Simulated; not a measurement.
# RbZnCl3 (model cell, started as cubic perovskite with Zn in the octahedra): vibrational entropy S against temperature, fitted and tested on a withheld row

System: RbZnCl3 (model cell, started as cubic perovskite with Zn in the octahedra), 1 Rb, 1 Zn and 3 Cl in the cell, space group Pm-3m. Cell as run: a = 4.898, b = 4.898, c = 4.898 Å, angles 90.0, 90.0, 90.0°, 5 atoms. From the study “RbZnCl3 (model cell, started as cubic perovskite with Zn in the octahedra): phonons and vibrational spectra”.

Method: DFT PBEsol, scalar-relativistic, plane waves, PAW; PAW set soft_1. Settings shared by all rows: cutoff 420 eV, 8×8×8 k-mesh, 2×2×2 q-mesh, fixed occupations, PAW set soft 1. The program's warnings: vibrations at or below zero. Without the field, the optical modes at Γ span 54 to 218 cm⁻¹. With the macroscopic field of the longitudinal modes the top of the zone-centre spectrum lies at 265 cm⁻¹, against 218 cm⁻¹ without it. The starting cell was built on a prototype and not taken from a measurement, so the phase need not exist. These are harmonic frequencies at zero temperature: anharmonic shifts, linewidths and thermal expansion are left out.

Harmonic thermodynamic functions per atom, from the density of states. Interpolated from a 2×2×2 q mesh.

Computed values, one withheld:

```csv
temperature (K),vibrational entropy S (J/mol-atom/K)
0,0.00
50,8.16
100,19.56
200,34.65
300,44.30
400,51.30
500,?
600,61.29
700,65.11
800,68.42
900,71.35
1000,73.97
```

**Question.** Choose a law, fit it, and give the withheld vibrational entropy S (temperature = 500 K).

**Law.** At high temperature the harmonic entropy is S = 3R [ln(T/θ₀) + 1] + b/T², with kθ₀ the geometric mean of ħω, so S − 3R ln T is a straight line in 1/T² (3R = 24.943 J/(mol K), T in K). Only rows from 300 K up are used. In symbols, S − 3R ln T = c0 + c1 (10⁴/T²), with vibrational entropy S in J/mol-atom/K.

**Fit.** Least squares on 7 rows: the means are 0.0371096 for 10⁴/T² and -98.2373 for S − 3R ln T; the sums about the means are Sxx = 0.00829651 and Sxy = 0.0297058. So c1 = Sxy/Sxx = 3.5805 and c0 = -98.2373 − c1 × 0.0371096 = -98.3702.

```csv
temperature (K),10⁴/T²,S − 3R ln T,computed,fit,computed − fit
300,0.11111,-97.9717,44.30,44.299,0.001
400,0.0625,-98.1475,51.30,51.301,-0.001
600,0.027778,-98.2712,61.29,61.290,0.000
700,0.020408,-98.2962,65.11,65.109,0.001
800,0.015625,-98.3169,68.42,68.423,-0.003
900,0.012346,-98.3249,71.35,71.349,0.001
1000,0.01,-98.3329,73.97,73.969,0.001
```

The intercept is 3R (1 − ln θ₀), so θ₀ = exp(1 − c0/3R) = 140 K, or 97.5 cm⁻¹.

**Prediction.** At temperature = 500 K, 10⁴/T² = 0.04, the fit gives S − 3R ln T = -98.2270, so the law predicts 56.786 J/mol-atom/K. The computed value is 56.79 J/mol-atom/K, within one unit of its last digit of the prediction. The row lies between fitted rows, so this is an interpolation.

Measured cost: 3.4 min on 4 threads of Arm Neoverse V2, shared host (DFPT phonons, PBEsol, RbZnCl3, 5 atoms, k-mesh 8×8×8, cutoff 420 eV, q-mesh 2×2×2).

[Logs are printed without paths, hosts, clocks, repeated set-up lines and the standing remarks that a program may print on its own settings, such as how far it seeks lower states.]

[Hosts, paths, dates, database ids (printed as entryN), source tags and the programs' standing remarks are cut or masked in the printed files.]
